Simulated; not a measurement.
Records of electronic-structure calculations.

**A hypothetical structure for RbSb2AsPb2**

The structure is tetragonal, space group P-4m2 (No. 115). The conventional cell has a = 4.742 Å, b = 4.742 Å, c = 8.431 Å, α = 90.00°, β = 90.00°, γ = 90.00°. Nearest to Pb lie 5 Sb at 3.11 to 3.38 Å and 2 Rb at 3.74 Å and 2 As at 3.74 Å. Sb has 5 Pb at 3.11 to 3.38 Å and 2 Rb at 3.40 Å and 2 As at 3.40 Å nearest. Nearest to Rb lie 4 As at 3.35 Å and 4 Sb at 3.40 Å and 4 Pb at 3.74 Å. As has 4 Rb at 3.35 Å and 4 Sb at 3.40 Å nearest. Farther neighbours are not listed.

- method: DFT, PBE, plane-wave PAW, files of the set soft_1, scalar-relativistic, no spin, cell and ions relaxed at zero pressure; PAW set soft_1
- program: unnamed code
- settings: cutoff 420 eV, 6×6×3 k-mesh, Fermi-Dirac occupations, smearing width 0.05 eV, PAW set soft 1
- cost: 1 run, 49 s in all on 4 threads of Arm Neoverse V2, shared host (the runs of this entry)
- notes: Spin-orbit coupling is left out, which can matter for elements this heavy.
- space group, relaxed: P-4m2
- conventional cell: a = 4.742, b = 4.742, c = 8.431 Å; α = 90.0°, β = 90.0°, γ = 90.0°
- volume per atom: 31.60 Å³ (guess 34.05)

RbSb2AsPb2 relaxes to P-4m2 with a = 4.742, b = 4.742 and c = 8.431 Å. The guessed volume was 8 % too large.

[Hosts, paths, dates, database ids (printed as entryN), source tags and the programs' standing remarks are cut or masked in the printed files.]
